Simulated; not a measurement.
## LuAs (Fm-3m): electron–phonon coupling and resistivity

How good a conductor is LuAs (Fm-3m) when only phonons scatter, and how much computing does the answer need?

Method: DFT PBEsol, scalar-relativistic, plane waves, PAW.

**1. The structure**

It takes space group Fm-3m (No. 225, cubic). The conventional cell has a = 5.676 Å, b = 5.676 Å, c = 5.676 Å, α = 90.00°, β = 90.00°, γ = 90.00°. Nearest to Lu lie 6 As at 2.84 Å. As has 6 Lu at 2.84 Å nearest. Farther neighbours are not listed.

**2. Quick single point**

One cheap point first: pressure, gap and cost.

Input file input.yaml:

```yaml
crystal:
  lattice:
    - [0.0, 2.838190747, 2.838190747]
    - [2.838190747, 0.0, 2.838190747]
    - [2.838190747, 2.838190747, 0.0]
  atoms:
    - { symbol: Lu, position: [0.5, 0.5, 0.5] }
    - { symbol: As, position: [0.0, 0.0, 0.0] }
kpoints:
  mp_grid: { grid: [6, 6, 6] }
hamiltonian:
  xc: pbesol
scf:
  occupations: { method: gaussian, width: 0.1 }
output:
  forces: true
  stress: true
  eigenvalues: true
```

The run is started by

```bash
$ dft run input.yaml --threads 4 --pin off --max-ram 10240MiB --backend cpu --events-out ev --progress --plain --runs-dir out
```

Numbers of over 12 decimals in the logs are rounded to 6 here.

The log of the run:

```text
[the first part of the log is left out]
E sigma→0 (E₀):  -19427.418582 eV
Entropy (-TS):   -0.002336 eV (-1.168 meV/atom)
Fermi energy:    13.126537 eV
--- Per-component energies (eV) ---
  E_band       = -185.765841
  E_kinetic    = 523.879638
  E_local      = -8218.962696  (includes V_loc(G=0)·N_el)
  E_nonlocal   = -87.038723
  E_hartree    = 3677.028845
  E_xc         = -296.650662
  E_vxc        = -338.735416  (∫ρ·V_xc dr)
  E_paw        = -9048.129034  (= ΣΔE_a)
  E_vpaw       = 581.032983  (= ΣTr[D̂ρ^β])
  E_aug_tail   = 0.000034  (compensation charges beyond the density's cutoff)
  E_ewald      = -5979.703412
  E_core_change = 2.158596  (= ΣΔE_core)
  E_smearing   = -0.002336  (= −TS)
  E_closure    = 0.000000  (closes the sum)
  Σ components = -19427.419750   (vs F -19427.419750, Δ=0.00e0)
--- Forces (eV/Å), atoms counted from 1 ---
  atom   1  Lu     0.00000000    -0.00000000     0.00000000
  atom   2  As    -0.00000000     0.00000000    -0.00000000
  max |Σ_I F_I| component: 1.83e-28 eV/Å
--- Stress (GPa, compression-positive) ---
       -2.662028      -0.000000      -0.000000
       -0.000000      -2.662028      -0.000000
        0.000000      -0.000000      -2.662028
  P = ⅓ Tr σ = -2.6620 GPa (-26.620 kbar)
--- Band table (eV; the first three rows and the last of 16) ---
  k-point 0: bands = ["-42.6703", "-21.1929", "-21.1929", "-21.1766", "-21.1766", "-21.1766", "-13.3197", "-13.3197", "-13.3197", "1.7763", "8.5006", "8.5006", "8.5006", "8.5349", "8.5816", "8.5816", "8.5816", "14.0137", "14.0137", "14.0137", "14.8473", "14.8473", "14.8473", "15.7623"]
  k-point 1: bands = ["-42.6694", "-21.1934", "-21.1934", "-21.1765", "-21.1763", "-21.1763", "-13.3549", "-13.3216", "-13.3216", "2.1152", "8.4903", "8.5144", "8.5144", "8.5400", "8.5734", "8.5734", "8.5819", "11.7798", "12.7815", "12.7815", "15.2829", "15.3856", "15.3856", "17.4219"]
  k-point 2: bands = ["-42.6675", "-21.1944", "-21.1944", "-21.1764", "-21.1758", "-21.1758", "-13.4240", "-13.3253", "-13.3253", "2.9447", "8.4578", "8.5462", "8.5462", "8.5505", "8.5602", "8.5602", "8.5827", "9.4534", "11.6571", "11.6571", "15.8435", "16.5423", "16.5423", "19.4790"]
  k-point 15: bands = ["-42.6655", "-21.1934", "-21.1922", "-21.1766", "-21.1753", "-21.1747", "-13.4177", "-13.3835", "-13.3662", "3.3032", "8.5193", "8.5320", "8.5504", "8.5621", "8.5637", "8.5674", "8.5766", "10.2725", "11.0076", "11.0583", "15.0479", "16.6320", "17.5309", "18.4228"]
```

Elapsed: 0.64 s, on 4 threads of Arm Neoverse V1, shared host; peak memory 0.33 GiB; 1.7 s of CPU time.

This step gave:

- pressure: -2.662 GPa
- volume per atom: 22.86 Å³
- metallic on mesh: yes
- gap on the k-mesh: 0 eV

The start is at -2.7 GPa on this mesh and has no gap.

**3. Relaxation**

The structure is brought to rest under this functional.

input.yaml: that of step 2 with these lines changed.

```diff
@@ -9,3 +9,3 @@
 kpoints:
-  mp_grid: { grid: [6, 6, 6] }
+  mp_grid: { grid: [10, 10, 10] }
 hamiltonian:
@@ -18 +18,6 @@
   eigenvalues: true
+relax:
+  adjacent_minimum: "off"
+  f_tol: 0.005
+  max_steps: 80
+  cell: { stress_tol: 0.05 }
```

The log of the run:

```text
[...]
Crystal: 2 atoms, lattice volume = 45.725 Å³
Basis set: ecut = 420 eV, 893 PW (Γ), exchange–correlation on 54×54×54 points (8 copies of the dense FFT grid, shifted against one another)
Bands: 24, of which v1, the nominal top of the filled ones, is band 20 counted from 1 (19 counted from 0)
Symmetry: 48 space group operations
[...]
k-points: 47 of 1000
[...]
SCF iter   1: F=—  HF=-19427.430679 eV  |F-HF|=—  |Δ(HF+E_count)|=         —  Δρ=1.72e-3  dr2=1.54e-3  ethr=1.77e-3  ⟨swp⟩=5.2  Hψ=5393  notcnv=0
[...]
SCF iter   7: F=-19427.427959 eV  HF=-19427.427959 eV  |F-HF|=1.31e-8  |Δ(HF+E_count)|=   3.33e-8  Δρ=4.77e-6  dr2=1.40e-8  ethr=1.17e-10  ⟨swp⟩=5.9  Hψ=5139  notcnv=0
SCF 1 converged in 7 iterations: F = -19427.427959 eV  dr2 = 1.40e-8
[...]
relax step   1: F+E_penalty+E_count = -19427.42795946 eV  Δ(F+E_penalty+E_count) = +0.000e0 eV  max|allowed force component| = 3.724e-29 eV/Å  Δτ_max = 0.0000 Å  P = -2.821 GPa  Ω = 45.725 Å³  (7 SCF iters, dr2 threshold 1.00e-7 eV, accepted)
Crystal: 2 atoms, lattice volume = 42.421 Å³
Basis set: ecut = 420 eV, 869 PW (Γ), exchange–correlation on 54×54×54 points (8 copies of the dense FFT grid, shifted against one another)
[...]
iter 1 solved again at ethr=3.78e-5 eV; its pass at ethr=3.10e-3 eV (dr2=1.51e-2 eV) is discarded
[...]
SCF iter   6: F=-19427.424536 eV  HF=-19427.424536 eV  |F-HF|=5.61e-8  |Δ(HF+E_count)|=   2.15e-7  Δρ=2.41e-5  dr2=1.33e-7  ethr=5.00e-10  ⟨swp⟩=7.4  Hψ=8092  notcnv=0
SCF 2 converged in 6 iterations: F = -19427.424536 eV  dr2 = 1.33e-7
relax step   2: F+E_penalty+E_count = -19427.42453649 eV  Δ(F+E_penalty+E_count) = +3.423e-3 eV  max|allowed force component| = 4.881e-29 eV/Å  Δτ_max = 0.0000 Å  P = +3.639 GPa  Ω = 42.421 Å³  energy of the carried Pulay correction = +8.523e-4 eV  (6 SCF iters, dr2 threshold 2.00e-7 eV, rejected (line search))
Crystal: 2 atoms, lattice volume = 44.221 Å³
[...]
SCF iter  11: F=-19427.442774 eV  HF=-19427.442774 eV  |F-HF|=0.00e0  |Δ(HF+E_count)|=  2.18e-11  Δρ=4.08e-8  dr2=5.47e-13  ethr=1.00e-12  ⟨swp⟩=7.4  Hψ=6761  notcnv=0
SCF 3 converged in 11 iterations: F = -19427.442774 eV  dr2 = 5.47e-13
relax step   3: F+E_penalty+E_count = -19427.44277371 eV  Δ(F+E_penalty+E_count) = -1.481e-2 eV  max|allowed force component| = 2.866e-29 eV/Å  Δτ_max = 0.0000 Å  P = -0.179 GPa  Ω = 44.221 Å³  energy of the carried Pulay correction = +3.802e-4 eV  (11 SCF iters, accepted)
[...]
relax step   4: F+E_penalty+E_count = -19427.44284909 eV  Δ(F+E_penalty+E_count) = -7.538e-5 eV  max|allowed force component| = 1.830e-28 eV/Å  Δτ_max = 0.0000 Å  P = -0.004 GPa  Ω = 44.130 Å³  energy of the carried Pulay correction = +4.036e-4 eV  (5 SCF iters, dr2 threshold 8.00e-8 eV, accepted)
[...]
SCF iter   8: F=-19427.442471 eV  HF=-19427.442471 eV  |F-HF|=0.00e0  |Δ(HF+E_count)|=    0.00e0  Δρ=5.10e-8  dr2=9.55e-13  ethr=1.00e-12  ⟨swp⟩=8.1  Hψ=7542  notcnv=0
SCF 5 converged in 8 iterations: F = -19427.442471 eV  dr2 = 9.55e-13
relax step   5: F+E_penalty+E_count = -19427.44247144 eV  Δ(F+E_penalty+E_count) = +3.776e-4 eV  max|allowed force component| = 1.743e-28 eV/Å  Δτ_max = 0.0000 Å  P = -0.009 GPa  Ω = 44.130 Å³  stress off target by 9.34e-3 GPa  SCF on the basis re-selected at this cell (its energy is not comparable with the rows above)  (8 SCF iters)
basis re-selected at this cell: Δ(F+E_penalty+E_count) = +3.776e-4 eV, ΔP = -0.005 GPa vs the last step (what re-selecting the basis moved, of the pressure what is left beyond the Pulay correction that the steps carried, after the strain that the cell walked since its last selection, with what the two solves' SCF thresholds leave and, on support functions, any second-order correction that the steps lacked; it is no m [...]
SCF converged after 8 iterations
Free energy (F): -19427.442471 eV
[...]
Internal energy: -19427.440008 eV  (E = F + TS)
E sigma→0 (E₀):  -19427.441240 eV
Entropy (-TS):   -0.002463 eV (-1.232 meV/atom)
Fermi energy:    13.964829 eV
[...]
--- Stress (GPa, compression-positive) ---
       -0.009342      -0.000000      -0.000000
       -0.000000      -0.009342      -0.000000
       -0.000000      -0.000000      -0.009342
  P = ⅓ Tr σ = -0.0093 GPa (-0.093 kbar)
--- Band table (eV; the first three rows and the last of 47) ---
  k-point 0: bands = [... 16 lower, 9.2709, 14.6446, 14.6446, 14.6446, 15.4058, 15.4058, 15.4058, 16.3730]
  k-point 1: bands = [... 16 lower, 9.2711, 13.4453, 13.9578, 13.9578, 15.6665, 15.6665, 15.7753, 17.1665]
  k-point 2: bands = [... 16 lower, 9.2715, 11.8196, 13.0530, 13.0530, 15.9726, 16.1630, 16.1630, 18.6414]
  k-point 46: bands = [... 16 lower, 9.2677, 10.8871, 11.3040, 11.3552, 16.1914, 17.3809, 17.7797, 19.1654]
--- Relaxed structure (4 steps of the walk, 3 accepted, 1 SCFs on fresh bases) ---
  F+E_penalty+E_count = -19427.44247144 eV   max|allowed force component| = 1.743e-28 eV/Å   (the final SCF, on the basis selected at the relaxed cell)
  cell:  # Å, volume = 44.1301 Å³
    - [0, 2.804799, 2.804799]
    - [2.804799, 0, 2.804799]
    - [2.804799, 2.804799, 0]
  atoms:
    - { symbol: Lu, position: [0.500000, 0.500000, 0.500000] }
    - { symbol: As, position: [0, 0, 0] }
```

Elapsed: 6.1 s, on 4 threads; peak memory 0.4 GiB.

Relaxation path:

| step | energy less that of the first step (eV) | largest force component (eV/Å) | pressure (GPa) | volume (Å³) |
| --- | --- | --- | --- | --- |
| 1 | 0.0000 | 0.0000 | -2.82 | 45.73 |
| 2 | 0.0034 | 0.0000 | 3.64 | 42.42 |
| 3 | -0.0148 | 0.0000 | -0.18 | 44.22 |
| 4 | -0.0149 | 0.0000 | 0.00 | 44.13 |
| 5* | -0.0145 | 0.0000 | -0.01 | 44.13 |

Relaxation steps marked * repeat the geometry before them on a plane-wave basis chosen anew for their cell, so energy and pressure can jump there. Relaxation step 2 was tried and not accepted.

Forces are held to the 48 operations that the run works with; a distortion that breaks them can't arise in this run.

| conventional cell, symmetrised | before | after | change |
| --- | --- | --- | --- |
| a (Å) | 5.676 | 5.610 | -1.2 % |
| b (Å) | 5.676 | 5.610 | -1.2 % |
| c (Å) | 5.676 | 5.610 | -1.2 % |
| volume (Å³/atom) | 22.86 | 22.07 | -3.5 % |

Final coordinates:

```xyz
2
Lattice="0.0000 2.8048 2.8048 2.8048 0.0000 2.8048 2.8048 2.8048 0.0000" Properties=species:S:1:pos:R:3 pbc="T T T"
Lu    2.8048    2.8048    2.8048
As    0.0000    0.0000    0.0000
```

Numbers from this step:

```
pressure        : -0.009342 GPa
volume per atom : 22.07 Å³
```

The largest force is now zero by symmetry and the largest stress component 0.0093 GPa, small enough for phonons.

**4. Lattice stability: q 2×2×2, k 6×6×6**

Couplings are defined for a stable lattice alone, so phonons come first.

Input file input.yaml:

```yaml
crystal:
  lattice:
    - [0.0, 2.8047991491, 2.8047991491]
    - [2.8047991491, 0.0, 2.8047991491]
    - [2.8047991491, 2.8047991491, 0.0]
  atoms:
    - { symbol: Lu, position: [0.5, 0.5, 0.5] }
    - { symbol: As, position: [0.0, 0.0, 0.0] }
kpoints:
  mp_grid: { grid: [6, 6, 6] }
hamiltonian:
  xc: pbesol
scf:
  occupations: { method: methfessel_paxton, width: 0.2 }
output:
  eigenvalues: true
phonons:
  method: dfpt
  qmesh: [2, 2, 2]
  temperatures: { t_max: 1000, t_step: 50 }
  qpath:
    path:
      - [[0.0, 0.0, 0.0], [0.5, 0.0, 0.5], [0.625, 0.25, 0.625]]
      - [[0.375, 0.375, 0.75], [0.0, 0.0, 0.0], [0.5, 0.5, 0.5], [0.5, 0.25, 0.75], [0.5, 0.0, 0.5]]
    npoints: 10
```

The log of the run:

```text
[...]
Crystal: 2 atoms, lattice volume = 44.130 Å³
Basis set: ecut = 420 eV, 869 PW (Γ), exchange–correlation on 54×54×54 points (8 copies of the dense FFT grid, shifted against one another)
Bands: 24, of which v1, the nominal top of the filled ones, is band 20 counted from 1 (19 counted from 0)
Symmetry: 48 space group operations
k-points: 16 of 216
[...]
SCF iter   1: F=—  HF=-19427.434625 eV  |F-HF|=—  |Δ(HF+E_count)|=         —  Δρ=1.57e-3  dr2=1.05e-3  ethr=1.77e-3  ⟨swp⟩=5.5  Hψ=1792  notcnv=0
[...]
SCF iter  11: F=-19427.432348 eV  HF=-19427.432348 eV  |F-HF|=3.64e-12  |Δ(HF+E_count)|=  3.64e-12  S|Δr|=    0.00e0  Δρ=2.29e-8  dr2=2.26e-13  ethr=1.00e-12  ⟨swp⟩=6.4  Hψ=2055  notcnv=0
SCF 1 converged in 11 iterations: F = -19427.432348 eV  dr2 = 2.26e-13
[...]
SCF iter   1: F=—  HF=-19427.432351 eV  |F-HF|=—  |Δ(HF+E_count)|=         —  Δρ=2.06e-7  dr2=6.94e-12  ethr=3.05e-9  ⟨swp⟩=6.2  Hψ=3862  notcnv=0
eigensolver tolerance schedule: the retry pair's looser diagonalisation over-reported the residual by 175569.99 of it (diagonalisation noise at 0.21 of the residual, at the tolerance the schedule requests for it); recorded, not acted on — ethr = c·dr2/N_el stays at c = 1.0e-1
[...]
SCF iter   2: F=-19427.432348 eV  HF=-19427.432348 eV  |F-HF|=3.64e-12  |Δ(HF+E_count)|=   3.05e-6  S|Δr|=    0.00e0  Δρ=1.00e-7  dr2=1.31e-12  ethr=1.00e-12  ⟨swp⟩=9.0  Hψ=2382  notcnv=0
SCF 2 converged in 2 iterations: F = -19427.432348 eV  dr2 = 1.31e-12
phonons: the bands overlap, so this run is a metal and interpolates without the dipole-dipole term. If the crystal is really an insulator or semiconductor, its LO-TO splitting is missing
NSCF: frozen V_eff on 16 k-points
[...]
DFPT response loops at q = (0, 0, 0) (fractional): preconditioner auto → Kerker (q_TF=auto, 2.684 Å⁻¹) (partly filled bands, converged f_vac=0.000); β = 1.00, the filter's whole step (`scf.mixing.beta` (0.50) is not read by the response loops under this deck's `scf.mixing.preconditioner`; to damp them name `kerker` or `kerker_dos`, under which they read `scf.mixing.beta`, and type it under 1.00, their step now; both keys bind the ground state too); Broyden in place of MSR1
[...]
SCF converged after 11 iterations
Stability not checked: this state was not tested for a lower state beside it, because cold or Methfessel-Paxton smearing, or corrected tetrahedra, fill the levels in a way that the test cannot read (fill_not_monotonic; see scf.lower_state_search)
Free energy (F): -19427.432348 eV
[...]
Internal energy: -19427.429777 eV  (E = F + TS)
E sigma→0 (E₀):  -19427.431705 eV
Entropy (-TS):   -0.002570 eV (-1.285 meV/atom)
Fermi energy:    13.672767 eV
Step filling:    the computed levels leave a gap of 0.0663 eV = 0.3 smearing widths at the electron count; against every level under it full and every level over it empty, smearing changes F+E_penalty+E_count by -1.806 meV and its σ→0 estimate by -1.163 meV
[...]
--- Band table (eV; the first three rows and the last of 16) ---
  k-point 0: bands = [... 16 lower, 9.2701, 14.6507, 14.6507, 14.6507, 15.4055, 15.4055, 15.4055, 16.3732]
  k-point 1: bands = [... 16 lower, 9.2705, 12.3569, 13.3426, 13.3426, 15.9064, 15.9694, 15.9694, 18.1238]
  k-point 2: bands = [... 16 lower, 9.2713, 9.9865, 12.1693, 12.1693, 16.4875, 17.1781, 17.1781, 20.2748]
  k-point 15: bands = [... 16 lower, 9.2631, 10.7889, 11.5465, 11.5760, 15.6409, 17.3573, 18.2196, 19.1623]
--- Phonons (Γ-DFPT): 2 representative perturbations + reference (Σ response iterations 6) ---
  ASR residual: 9.961e-6 → 0.000e0 eV/Å²; symmetrization residual: 1.388e-6 eV/Å²
  ASR residual per site (eV/Å²): 9.96e-6 4.73e-6
  Γ frequencies (cm⁻¹): 0.00 0.00 0.00 175.22 175.22 175.22
--- Phonons (arbitrary-q DFPT): 3 irreducible q on the 2×2×2 mesh ---
  q = [0.0000, 0.0000, 0.0000] (star 1, of the zone-centre solve; hermiticity 4.69e-7, symmetrization 1.31e-11): -0.00 -0.00 0.00 175.22 175.22 175.22
  q = [0.0000, 0.0000, -0.5000] (star 4, 2 solved perturbations on 68 of 216 k-point pairs; hermiticity 1.21e-13, symmetrization 2.05e-12): 97.10 97.10 149.04 169.14 169.14 200.54
  q = [0.0000, -0.5000, -0.5000] (star 3, 4 solved perturbations in 152 linear systems a pass and spin channel, the states on 46 of 216 k-point pairs; hermiticity 7.23e-7, symmetrization 7.23e-13): 72.30 72.30 87.92 159.69 159.69 196.71
  sum rule: each row above includes the acoustic sum rule's correction from the zone centre's row sums; it moved no ω² by more than (0.13 cm⁻¹)²
  mesh force constants: q→R imaginary residual 3.17e-17; ASR residual 9.961e-6 → 0.000e0 eV/Å²; symmetrization residual 2.665e-15 eV/Å²
  interpolated dispersion: 62 rows × 6 modes
  density of states and harmonic sums: on the 20×20×20 q-mesh, interpolated from the force constants of a 2×2×2 supercell (no non-analytic term)
  largest difference from the sums on the solved wave vectors: F 7.54e-2 eV, S 1.08e-4 and C_V 3.23e-5 eV/K
  zero-point energy: 0.050196 eV/cell   skipped modes (ω ≤ 0): 3   left out of the sums: 6.25e-5 of the cell's modes: C_V's classical limit lies that fraction below 3 k_B per atom; for a crystal, a wire or a layer, F and S can be off by more, and a phonons.interpolated_qmesh denser along its periods is the remedy for the sampling
```

It took 16 s on 4 threads; peak memory 0.56 GiB; 60 s of CPU time.

Numbers from this step:

```
zero point energy                                                              : 0.05020 eV/cell
share of imaginary modes in the plain interpolation between solved wavevectors : 0
highest frequency, solved or plainly interpolated                              : 200.5 cm⁻¹
Debye temperature (second moment)                                              : 264 K
```

Solved on the 2×2×2 mesh alone; all other wavevectors are interpolated. The phonon branches at the labelled points (cm⁻¹):

| point | branch 1 | branch 2 | branch 3 | branch 4 | branch 5 | branch 6 |
| --- | --- | --- | --- | --- | --- | --- |
| Γ | 0 | 0 | 0 | 175 | 175 | 175 |
| halfway | 66 | 66 | 111 | 173 | 174 | 174 |
| X | 72 | 72 | 88 | 160 | 160 | 197 |
| halfway | 75 | 82 | 89 | 160 | 164 | 196 |
| U | 81 | 92 | 104 | 161 | 173 | 194 |
| jump to K | 81 | 92 | 104 | 161 | 173 | 194 |
| halfway | 76 | 83 | 119 | 164 | 182 | 183 |
| Γ | 0 | 0 | 0 | 175 | 175 | 175 |
| halfway | 72 | 72 | 107 | 171 | 171 | 187 |
| L | 97 | 97 | 149 | 169 | 169 | 200 |
| halfway | 90 | 94 | 126 | 164 | 180 | 192 |
| W | 89 | 89 | 100 | 157 | 186 | 186 |
| halfway | 80 | 86 | 90 | 159 | 169 | 195 |
| X | 72 | 72 | 88 | 160 | 160 | 197 |

The phonon branches as a text plot (rows in cm⁻¹):

```
    196 |           *******                   ********      *****
    188 |        ***       *****            **        ******
    180 |  **** *          ***********  ****         ****  **
    171 |*********       **       *******************        *
    163 |         ****************                   ****     ***
    155 |                                                *****
    146 |                                      *****
    138 |                                     *     *
    129 |                    ***                     **
    121 |                   *   *            *         *
    113 |      **          *                            *
    104 |    **  *        *      *          *            *
     96 |         **     * *                   *********  ***
     88 |           ************           *  *      ************
     79 |   *          ****     * **         *               **
     71 |       ********         *        * *                  **
     63 |      *                 ***       *
     54 |  * **                   ***
     46 |   *                            **
     38 |                           *
     29 | **                         *   *
     21 | *                          *  *
     13 |                               *
      4 |*                            **
         Γ           X  U|K            Γ         L        W     X
```

Lowest modes at the softest wavevector of the mesh. The modes at q = (0.500, 0.000, 0.500) (shares of kinetic energy by element, %):

| mode | frequency (cm⁻¹) | Lu % | As % |
| --- | --- | --- | --- |
| 1 | 72.3 | 83 | 17 |
| 2 | 72.3 | 83 | 17 |
| 3 | 87.9 | 83 | 17 |
| 4 | 159.7 | 17 | 83 |
| 5 | 159.7 | 17 | 83 |
| 6 | 196.7 | 17 | 83 |

Displacements in mode 1 (72.3 cm⁻¹), the largest set to 1, in the home cell:
```
Lu1 -0.23  0.00 -1.00
As2  0.16  0.00  0.69
```

Displacements in mode 5 (159.7 cm⁻¹), the largest set to 1, in the home cell:
```
Lu1 0.30 0.00 0.11
As2 1.00 0.00 0.39
```

Among the solved wavevectors the lowest mode, translations apart, is 72.3 cm⁻¹, so these are real on this k mesh.

[end of part 1 of 3]

[Logs are printed without paths, hosts, clocks, repeated set-up lines and the standing remarks that a program may print on its own settings, such as how far it seeks lower states.]

[Hosts, paths, dates, database ids (printed as entryN), source tags and the programs' standing remarks are cut or masked in the printed files.]
